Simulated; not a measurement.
**Stack of 1T-NiI2 under honeycomb ZnS, shifted by two thirds of the diagonal in a perpendicular field**

Aim: how the stack of 1T-NiI2 under honeycomb ZnS, shifted by two thirds of the diagonal screens a field along its normal, and what the field does to its bands. A positive field points along +c.

Program: an electronic-structure code. Level of theory: plane-wave DFT, PBE+U-D4, built-in PAW. Results are calculated unless marked as measured.

### 1. The starting structure

The cell holds 5 atoms: 2 I, 1 Ni, 1 S and 1 Zn. Cell: a = 3.930 Å, b = 3.930 Å, c = 42.153 Å, α = 90.0°, β = 90.0°, γ = 120.0°. Regions: layer 1: 1T-NiI2, 3 atoms (2 I and 1 Ni); layer 2: honeycomb ZnS, 2 atoms (1 S and 1 Zn). Vacuum lies along c.

### 2. Relaxation

The starting cell is a guess, so the in-plane lattice and the atoms are relaxed first, with the slab cut off from its images along the normal.

The input, input.yaml:

```yaml
crystal:
  lattice:
    - [3.93, 0.0, 0.0]
    - [-1.965, 3.4034798369, 0.0]
    - [0.0, 0.0, 42.1534231153]
  atoms:
    - { symbol: I, position: [0.6666666667, 0.3333333333, 0.4341284443] }
    - { symbol: Ni, position: [0.0, 0.0, 0.4626364863], spin: 2.0 }
    - { symbol: I, position: [0.3333333333, 0.6666666667, 0.4911445284] }
    - { symbol: S, position: [0.3333333333, 0.6666666667, 0.5658715557] }
    - { symbol: Zn, position: [0.0, 0.0, 0.5658715557] }
  periodic: [true, true, false]
magnetization:
  spin_polarized: true
kpoints:
  mp_grid: { grid: [12, 12, 1] }
hamiltonian:
  xc: pbe
  dispersion: d4
  hubbard: { sites: [{ species: Ni, l: d, u_eff: 3.0 }] }
scf:
  occupations: { method: fermi_dirac, width: 0.05 }
  convergence: { dr2_threshold: 1.0e-09 }
relax:
  f_tol: 0.004
  max_steps: 90
  cell: {}
output:
  write_potential: true
  write_density: true
  volumetric_format: npy
```

Run with:

```bash
dft run input.yaml --threads 4 --pin off --max-ram 12288MiB --backend cpu --events-out ev --progress --plain --runs-dir out
```

Numbers of over 12 decimals in the logs are rounded to 6 here.

The program printed:

```text
Warning: relax.cell: scf.convergence.dr2_threshold = 1e-9 eV is looser than the 2.06689317315e-10 eV advised for a relaxation that steers and ends on the stress (1e-10 eV for each atom of the cell: 5, times the square of relax.cell.stress_2d_tol = 0.05 N/m over 15.6 Å (the atoms' height at the walk's start and 5 Å past either face), 3.215e-2 GPa, over a crystal's default 0.05). What an SCF threshold leaves in a stress goes as its square root, and in the free energy as the threshold itself, and one threshold admits the most on a small cell: [figures from the program's tests cut] Set scf.convergence.dr2_threshold to 2.06689317315e-10 eV or tighter. [rest of the remark cut]
I: projections on atomic orbitals take those of the free atom [Kr] 4d10 5s2 5p5, of charge +0.00 (hamiltonian.pseudopotentials.projection_atoms); the dataset's partial waves leave at most 9.4e-6 of an orbital's norm unspanned inside its sphere
Ni: projections on atomic orbitals take those of the free atom [Ne] 3s2 3p6 3d8 4s2, of charge +0.00 (hamiltonian.pseudopotentials.projection_atoms); the dataset's partial waves leave at most 1.6e-6 of an orbital's norm unspanned inside its sphere
S: projections on atomic orbitals take those of the free atom [Ne] 3s2 3p4, of charge +0.00 (hamiltonian.pseudopotentials.projection_atoms); the dataset's partial waves leave at most 1.6e-7 of an orbital's norm unspanned inside its sphere
Zn: projections on atomic orbitals take those of the free atom [Ar] 3d10 4s2, of charge +0.00 (hamiltonian.pseudopotentials.projection_atoms); the dataset's partial waves leave at most 6.8e-7 of an orbital's norm unspanned inside its sphere
Engine: dft, aarch64-unknown-linux-gnu
Pseudopotentials: kind: paw
Pseudopotential: I, paw, valence charge 17, recommended cutoff 420 eV (normal), I.paw
Pseudopotential: Ni, paw, valence charge 18, recommended cutoff 420 eV (normal), Ni.paw
Pseudopotential: S, paw, valence charge 6, recommended cutoff 420 eV (normal), S.paw
Pseudopotential: Zn, paw, valence charge 12, recommended cutoff 420 eV (normal), Zn.paw
Functional definition: PBE
  parameter kappa = 0.804
  parameter beta = 0.066725
  exchange = pbe_x(kappa = kappa, mu = beta*pi^2/3)
  correlation = pbe_c(beta = beta)
Crystal: 5 atoms, lattice volume = 563.831 Å³
Basis set: ecut = 420 eV, 11157 PW (Γ), exchange–correlation on 54×54×576 points (8 copies of the dense FFT grid, shifted against one another)
Bands: 44, of which v1, the nominal top of the filled ones, is band 35 counted from 1 (34 counted from 0)
Symmetry: 6 space group operations
Space group: P3m1 (ITA 156), of the structure as read, at distance tolerance 8.3e-5 Å
Magnetic group: BNS 156.49 (UNI 1279), of the structure as read, at distance tolerance 8.3e-5 Å
k-points: 19 of 144 (time reversal used)
Non-local potential: I, projectors of the file, l = 0: 2, l = 1: 2, l = 2: 2, l = 3: 2
Non-local potential: Ni, projectors of the file, l = 0: 3, l = 1: 2, l = 2: 3, l = 3: 1
Non-local potential: S, projectors of the file, l = 0: 2, l = 1: 2, l = 2: 2
Non-local potential: Zn, projectors of the file, l = 0: 2, l = 1: 2, l = 2: 3, l = 3: 1
PAW form: soft (Blöchl's): semilocal exchange-correlation on the pseudo side does not see the compensation charge
PAW one-centre angular grid: I, 590 points (default); XC on 64 Gauss nodes
PAW one-centre angular grid: Ni, 590 points (default); XC on 64 Gauss nodes
PAW one-centre angular grid: S, 110 points (default); XC on 64 Gauss nodes
PAW one-centre angular grid: Zn, 590 points (default); XC on 64 Gauss nodes
Initial density: superposition of atomic densities (neutral atoms: chi_scale 0, normalization atom)
Starting moments: Σ|m| = 2 μB on 1 of 5 sites
Initial wavefunctions: pseudopotential atomic-orbital guess
Functional: x = pbe(κ = 0.804, μ = 0.219515), c = pbe(β = 0.066725)
SCF iter   1: F=—  HF=-25088.986194 eV  |F-HF|=—  |Δ(HF+E_count)|=         —  Δρ=5.93e-2 (↑7.52e-3 ↓5.93e-2)  dr2=2.04e1  dr2_m=4.82e0  M=0.940 μB ∫|m|=0.982 μB  β_m=0.30  ethr=3.10e-3  ⟨swp⟩=21.5  Hψ=13125  notcnv=0  defer=20
preconditioner: auto → none  [metal: Δε(μ)=0.036 eV  Ē_g=10.453 eV  σ=0.050 eV  W_gap=0.18  n_scr=66 (ndim 8)  ℏωp=10.1 eV  f_vac=0.771  D(μ)=5.35/eV (n_scr^D=16)  sad-step TF]
SCF iter   2: F=—  HF=-25087.923403 eV  |F-HF|=—  |Δ(HF+E_count)|=    1.06e0  Δρ=2.00e-2 (↑1.86e-2 ↓2.00e-2)  dr2=4.65e0  dr2_m=1.48e-1  M=1.996 μB ∫|m|=2.056 μB  β_m=0.30  ethr=3.10e-3  ⟨swp⟩=4.3  Hψ=4368  notcnv=0  defer=118
preconditioner: auto → Resta (q_TF=auto, 1.927 Å⁻¹)  ε∞=2.0  [insulator: Δε(μ)=0.401 eV  Ē_g=10.091 eV  σ=0.050 eV  W_gap=0.96  n_scr=66 (ndim 8)  ℏωp=10.1 eV  f_vac=0.771  D(μ)=0.08/eV (n_scr^D=2)  ε∞_Penn≈2.0  vacuum switching on, ρ_ref=7.4e-3 e/Å³]
spin=Collinear: Resta preconditioning applied to the charge; magnetization (m = ρ↑ − ρ↓) channel mixes plain (no charge-response kernel on spin).
SCF iter   3: F=—  HF=-25087.256193 eV  |F-HF|=—  |Δ(HF+E_count)|=   6.67e-1  Δρ=1.10e-2 (↑6.28e-3 ↓1.10e-2)  dr2=7.04e-1  dr2_m=2.87e-1  M=1.949 μB ∫|m|=1.999 μB  β_m=0.30  ethr=3.10e-3  ⟨swp⟩=3.4  Hψ=4056  notcnv=0  defer=125
SCF iter   4: F=—  HF=-25087.233706 eV  |F-HF|=—  |Δ(HF+E_count)|=   2.25e-2  Δρ=6.16e-3 (↑3.57e-3 ↓6.16e-3)  dr2=1.59e-1  dr2_m=1.04e-1  M=1.979 μB ∫|m|=2.035 μB  β_m=1.00  ethr=1.01e-3  ⟨swp⟩=4.2  Hψ=3708  notcnv=0  defer=113
SCF iter   5: F=—  HF=-25087.292655 eV  |F-HF|=—  |Δ(HF+E_count)|=   5.89e-2  Δρ=2.42e-3 (↑1.46e-3 ↓2.42e-3)  dr2=2.95e-2  dr2_m=6.80e-3  M=1.997 μB ∫|m|=2.090 μB  β_m=1.00  ethr=2.27e-4  ⟨swp⟩=5.3  Hψ=3800  notcnv=0  defer=114
SCF iter   6: F=—  HF=-25087.352411 eV  |F-HF|=—  |Δ(HF+E_count)|=   5.98e-2  Δρ=1.44e-3 (↑4.98e-4 ↓1.44e-3)  dr2=2.21e-2  dr2_m=1.52e-3  M=1.999 μB ∫|m|=2.099 μB  β_m=1.00  ethr=4.22e-5  ⟨swp⟩=3.2  Hψ=3565  notcnv=0  defer=123
SCF iter   7: F=—  HF=-25087.381657 eV  |F-HF|=—  |Δ(HF+E_count)|=   2.92e-2  Δρ=6.55e-4 (↑4.78e-4 ↓6.55e-4)  dr2=7.97e-3  dr2_m=6.01e-5  M=1.999 μB ∫|m|=2.096 μB  β_m=1.00  ethr=3.15e-5  ⟨swp⟩=2.8  Hψ=2381  notcnv=0  defer=123
SCF iter   8: F=—  HF=-25087.397747 eV  |F-HF|=—  |Δ(HF+E_count)|=   1.61e-2  Δρ=6.94e-4 (↑1.06e-4 ↓6.94e-4)  dr2=2.49e-3  dr2_m=5.40e-4  M=1.999 μB ∫|m|=2.092 μB  β_m=0.30  ethr=1.14e-5  ⟨swp⟩=2.9  Hψ=2953  notcnv=0  defer=123
Mixer restart at iter 8: flushing history
spin-set hold released at iteration 8 (site moments contracting): the magnetisation degrees of freedom join the quasi-Newton model from the next iteration; the mixer history was flushed
[...]
SCF iter  16: F=—  HF=-25088.688570 eV  |F-HF|=—  |Δ(HF+E_count)|=   2.17e-4  Δρ=1.04e-4 (↑6.88e-5 ↓1.04e-4)  dr2=1.72e-4  dr2_m=1.71e-6  M=2.000 μB ∫|m|=2.081 μB  β_m=0.30  ethr=3.65e-8  ⟨swp⟩=2.9  Hψ=2588  notcnv=0  defer=112
Mixer restart at iter 16: flushing history
spin-set hold released at iteration 16 (site moments' squared step at or under half its running peak, from the soft ceiling on): the magnetisation degrees of freedom join the quasi-Newton model from the next iteration; the mixer history was flushed
SCF iter  17: F=—  HF=-25088.688732 eV  |F-HF|=—  |Δ(HF+E_count)|=   1.61e-4  Δρ=5.85e-5 (↑2.78e-5 ↓5.85e-5)  dr2=1.49e-5  dr2_m=2.43e-6  M=2.000 μB ∫|m|=2.081 μB  β_m=0.37  ethr=3.65e-8  ⟨swp⟩=3.1  Hψ=3244  notcnv=0  defer=112
SCF iter  18: F=—  HF=-25088.688845 eV  |F-HF|=—  |Δ(HF+E_count)|=   1.14e-4  Δρ=1.41e-4 (↑2.48e-5 ↓1.41e-4)  dr2=1.49e-4  dr2_m=1.73e-5  M=2.000 μB ∫|m|=2.081 μB  β_m=0.30  ethr=2.12e-8  ⟨swp⟩=3.0  Hψ=3383  notcnv=0  defer=112
SCF iter  19: F=—  HF=-25088.688906 eV  |F-HF|=—  |Δ(HF+E_count)|=   6.08e-5  Δρ=4.51e-5 (↑1.95e-5 ↓4.51e-5)  dr2=5.25e-6  dr2_m=4.18e-6  M=2.000 μB ∫|m|=2.081 μB  β_m=0.71  ethr=2.12e-8  ⟨swp⟩=2.9  Hψ=3249  notcnv=0  defer=112
SCF iter  20: F=—  HF=-25088.688935 eV  |F-HF|=—  |Δ(HF+E_count)|=   2.95e-5  Δρ=1.17e-5 (↑3.60e-6 ↓1.17e-5)  dr2=1.38e-6  dr2_m=1.33e-7  M=2.000 μB ∫|m|=2.081 μB  β_m=0.85  ethr=7.50e-9  ⟨swp⟩=3.5  Hψ=3609  notcnv=0  defer=112
SCF iter  21: F=—  HF=-25088.688936 eV  |F-HF|=—  |Δ(HF+E_count)|=   3.63e-7  Δρ=9.25e-6 (↑3.80e-6 ↓9.25e-6)  dr2=2.80e-6  dr2_m=5.75e-8  M=2.000 μB ∫|m|=2.081 μB  β_m=0.67  ethr=1.97e-9  ⟨swp⟩=2.9  Hψ=2740  notcnv=0  defer=112
SCF iter  22: F=—  HF=-25088.688936 eV  |F-HF|=—  |Δ(HF+E_count)|=   3.14e-7  Δρ=6.33e-6 (↑9.10e-7 ↓6.33e-6)  dr2=2.35e-7  dr2_m=4.35e-8  M=2.000 μB ∫|m|=2.081 μB  β_m=0.83  ethr=1.97e-9  ⟨swp⟩=2.7  Hψ=2167  notcnv=0  defer=112
SCF iter  23: F=—  HF=-25088.688936 eV  |F-HF|=—  |Δ(HF+E_count)|=   1.95e-8  Δρ=1.55e-6 (↑1.21e-6 ↓1.55e-6)  dr2=4.86e-8  dr2_m=4.09e-9  M=2.000 μB ∫|m|=2.081 μB  β_m=0.74  ethr=3.36e-10  ⟨swp⟩=3.0  Hψ=3147  notcnv=0  defer=112
SCF iter  24: F=—  HF=-25088.688936 eV  |F-HF|=—  |Δ(HF+E_count)|=   6.52e-9  Δρ=4.55e-7 (↑4.55e-7 ↓4.09e-7)  dr2=2.30e-9  dr2_m=4.76e-11  M=2.000 μB ∫|m|=2.081 μB  β_m=0.67  ethr=6.94e-11  ⟨swp⟩=3.0  Hψ=3134  notcnv=0  defer=112
iter 25 met the thresholds in force, and the SCF goes on: an eigenvalue changes by 0.14 meV, over its tolerance of 0.06 meV (output.eigenvalues, Limitations)
SCF iter  25: F=-25088.688936 eV  HF=-25088.688936 eV  |F-HF|=8.15e-10  |Δ(HF+E_count)|=  4.87e-10  Δρ=1.83e-7 (↑1.79e-7 ↓1.83e-7)  dr2=4.98e-10  dr2_m=7.37e-12  M=2.000 μB ∫|m|=2.081 μB  β_m=0.62  ethr=1.43e-12  ⟨swp⟩=4.1  Hψ=4866  notcnv=0
iter 26 met the thresholds in force, and the SCF goes on: an eigenvalue changes by 0.06 meV, over its tolerance of 0.05 meV (output.eigenvalues, Limitations)
SCF iter  26: F=-25088.688936 eV  HF=-25088.688936 eV  |F-HF|=2.44e-10  |Δ(HF+E_count)|=  8.73e-11  Δρ=8.36e-8 (↑2.87e-8 ↓8.36e-8)  dr2=4.25e-11  dr2_m=1.16e-11  M=2.000 μB ∫|m|=2.081 μB  β_m=1.00  ethr=1.00e-12  ⟨swp⟩=1.4  Hψ=4164  notcnv=0
Mixer restart at iter 26: flushing history
SCF iter  27: F=-25088.688936 eV  HF=-25088.688936 eV  |F-HF|=1.15e-9  |Δ(HF+E_count)|=  9.46e-11  Δρ=3.62e-7 (↑1.27e-7 ↓3.62e-7)  dr2=1.42e-9  dr2_m=7.35e-11  M=2.000 μB ∫|m|=2.081 μB  β_m=1.00  ethr=1.00e-12  ⟨swp⟩=2.6  Hψ=2285  notcnv=0  defer=112  κ⁻¹=1.0e0(r=1)
SCF iter  28: F=-25088.688936 eV  HF=-25088.688936 eV  |F-HF|=1.24e-10  |Δ(HF+E_count)|=  2.11e-10  Δρ=1.17e-7 (↑2.74e-8 ↓1.17e-7)  dr2=1.19e-10  dr2_m=1.19e-11  M=2.000 μB ∫|m|=2.081 μB  ethr=1.00e-12  ⟨swp⟩=2.4  Hψ=4709  notcnv=0
SCF 1 converged in 28 iterations: F = -25088.688936 eV  dr2 = 1.19e-10
a single-point calculation of the run's input, under the relaxation's own `scf.mixing.negative_modes` where the relaxation goes by `scf.lower_state_search: light` itself or types `scf.max_iter`, was made at the relaxed geometry, from the atoms, in 28 SCF iterations in all. It converged -0.0 meV from the relaxation's final energy, with moments (0.19, 1.36, 0.19, 0.00, 0.00 Bohr magnetons, atom by atom), which does not count as lower, and the relaxation's result stands. No further magnetic order was relaxed to its end, and one can end lower (see `relax.adjacent_minimum`).
SCF converged after 9 iterations
an eigenvalue changed by more than its tolerance at an iteration that met the thresholds in force, so the SCF went on 1 time: the last check found none over its tolerance
Magnetization: 1.9999 μB (36.0000 up, 34.0000 down)
Absolute magnetization: 2.0812 μB (∫|ρ↑−ρ↓|, with the PAW one-centre terms)
Spin contamination: 0.0040 ħ² per cell (⟨S²⟩ above its minimum at these occupations)
Per-site moments (μB) at R_I (Å): [(0.193056, 1.124546), (1.363828, 1.124546), (0.193030, 1.125827), (0.00498622, 0.925544), (0.000166152, 0.925544)]
Free energy (F): -25088.688936 eV
Harris-Foulkes:  -25088.688936 eV  (|F-HF|=1.09e-10)
Internal energy: -25088.688903 eV  (E = F + TS)
E sigma→0 (E₀):  -25088.688920 eV
Entropy (-TS):   -0.000032 eV (-0.006 meV/atom)
Fermi energy:    -5.090138 eV
--- Per-component energies (eV) ---
  E_band       = -2075.296557
  E_kinetic    = 894.162899
  E_local      = -266238.728350  (includes V_loc(G=0)·N_el)
  E_nonlocal   = 1103.857419
  E_hartree    = 132223.271915
  E_xc         = -572.279644
  E_vxc        = -501.874922  (∫ρ·V_xc dr)
  E_hubbard    = 0.758462  (on-site DFT+U / exact-exchange correction)
  E_vhub       = -11.409738  (the Hubbard potential's part of the band-sum identity)
  E_paw        = -13695.180722  (= ΣΔE_a)
  E_vpaw       = -1767.847971  (= ΣTr[D̂ρ^β])
  E_aug_tail   = 0.000133  (compensation charges beyond the density's cutoff)
  E_ewald      = 121196.803341
  E_disp       = -1.354355  (pairwise vdW)
  E_smearing   = -0.000032  (= −TS)
  E_closure    = -0.000000  (closes the sum)
  Σ components = -25088.688936   (vs F -25088.688936, Δ=0.00e0)
--- Forces (eV/Å), atoms counted from 1 ---
  atom   1  I      0.00000000     0.00000000     0.00007592
  atom   2  Ni    -0.00000000     0.00000000    -0.00062040
  atom   3  I     -0.00000000    -0.00000000     0.00076658
  atom   4  S      0.00000000    -0.00000000    -0.00033200
  atom   5  Zn     0.00000000     0.00000000     0.00011016
  max |Σ_I F_I| component: 2.51e-7 eV/Å
--- 2D stress c σ (N/m, compression-positive) ---
       -0.003086      -0.000000       0.000000
       -0.000000      -0.003086       0.000000
        0.000000       0.000000      -0.000000
  P = ½ c Tr σ = -0.0031 N/m
--- Band table (eV; the first three rows and the last of 38) ---
  k-point 0 ↑: bands = [... 31 lower, -6.1412, -5.9891, -5.9891, -5.4554, -5.4554, -3.5463, -1.3611, -0.6774, ... 5 higher]
  k-point 1 ↑: bands = [... 31 lower, -6.3683, -6.2628, -6.1124, -5.7744, -5.4776, -3.1073, -1.1080, -0.3819, ... 5 higher]
  k-point 2 ↑: bands = [... 31 lower, -6.6704, -6.5726, -6.4351, -6.4209, -5.5453, -2.3786, -0.7848, -0.4290, ... 5 higher]
  k-point 18 ↓: bands = [... 31 lower, -7.5498, -7.4714, -6.1690, -4.4961, -4.4726, -1.7513, -0.8856, 0.3936, ... 5 higher]
  the weakly bound empty levels are not read free of the cell's end (hubbard_term)
--- Relaxed structure (8 steps of the walk, 8 accepted, 1 SCFs on fresh bases) ---
  F+E_penalty+E_count = -25088.68893555 eV   max|allowed force component| = 7.665e-4 eV/Å   (the final SCF, on the basis selected at the relaxed cell)
  cell:  # Å, volume = 550.7808 Å³
    - [3.884254, 0, 0]
    - [-1.942127, 3.363863, 0]
    - [0, 0, 42.1534231153]
  atoms:
    - { symbol: I, position: [0.666667, 0.333333, 0.414904] }
    - { symbol: Ni, position: [-1.4802973661453324e-17, -3.330669073907779e-17, 0.451677] }
    - { symbol: I, position: [0.333333, 0.666667, 0.488580] }
    - { symbol: S, position: [0.333333, 0.666667, 0.583104] }
    - { symbol: Zn, position: [-1.4802973661453342e-17, -3.3306690739077814e-17, 0.581387] }
```

It took 6.2 min on 4 threads of Arm Neoverse V1, shared host; peak memory 1.8 GiB; 24 min of CPU time.

The steps of the relaxation:

| step | energy less that of the first step (eV) | largest force component (eV/Å) | volume (Å³) |
| --- | --- | --- | --- |
| 1 | 0.0000 | 3.0180 | 563.83 |
| 2 | -0.6247 | 1.2511 | 565.76 |
| 3 | -0.9797 | 0.7260 | 565.46 |
| 4 | -1.1723 | 0.2860 | 560.02 |
| 5 | -1.2521 | 0.1619 | 550.78 |
| 6 | -1.2704 | 0.0248 | 549.67 |
| 7 | -1.2707 | 0.0089 | 550.23 |
| 8 | -1.2707 | 0.0007 | 550.78 |
| 9* | -1.2699 | 0.0008 | 550.78 |
| 9* | -1.2699 | 0.0008 | 550.78 |

Relaxation steps marked * repeat the geometry before them on a plane-wave basis chosen anew for their cell, so energy and pressure can jump there.

The run keeps the 6 symmetry operations that it works with, so distortions that break them were not tested.

| cell as run | before | after | change |
| --- | --- | --- | --- |
| a (Å) | 3.930 | 3.884 | -1.2 % |
| b (Å) | 3.930 | 3.884 | -1.2 % |

The atoms that moved most (Å, along periodic axes as changes of fractional coordinates times the final cell, across vacuum about the mean position):

```
atom     dx     dy      dz  length
  I1  0.000  0.000  -0.810   0.810
  S4  0.000  0.000   0.726   0.726
 Zn5  0.000  0.000   0.654   0.654
 Ni2  0.000  0.000  -0.462   0.462
  I3  0.000  0.000  -0.108   0.108
```

The relaxed structure:

```xyz
5
Lattice="3.8843 0.0000 0.0000 -1.9421 3.3639 0.0000 0.0000 0.0000 42.1534" Properties=species:S:1:pos:R:3
I     1.9421    1.1213   17.4896
Ni    0.0000    0.0000   19.0397
I     0.0000    2.2426   20.5953
S     0.0000    2.2426   24.5798
Zn    0.0000    0.0000   24.5075
```

This step gave:

```
total moment : 2.000 μB
site moments : 0.1931, 1.364, 0.1930, 0.004986, 1.66e-4 μB
```

Site moment by atom:

```csv
atom,site moment (μB)
I1,0.19
Ni2,1.36
I3,0.19
S4,0.00
Zn5,0.00
```

The lattice constant a goes from 3.930 to 3.884 Å.

(Continued in part 2 of 4.)

[Logs are printed without paths, hosts, clocks, repeated set-up lines and the standing remarks that a program may print on its own settings, such as how far it seeks lower states.]

[Hosts, paths, dates, database ids (printed as entryN), source tags and the programs' standing remarks are cut or masked in the printed files.]

[Maps of the electrostatic potential energy from the program leave out the sawtooth potential of an applied field or a dipole correction, so their vacuum need not be flat; planar profiles and work functions include it.]
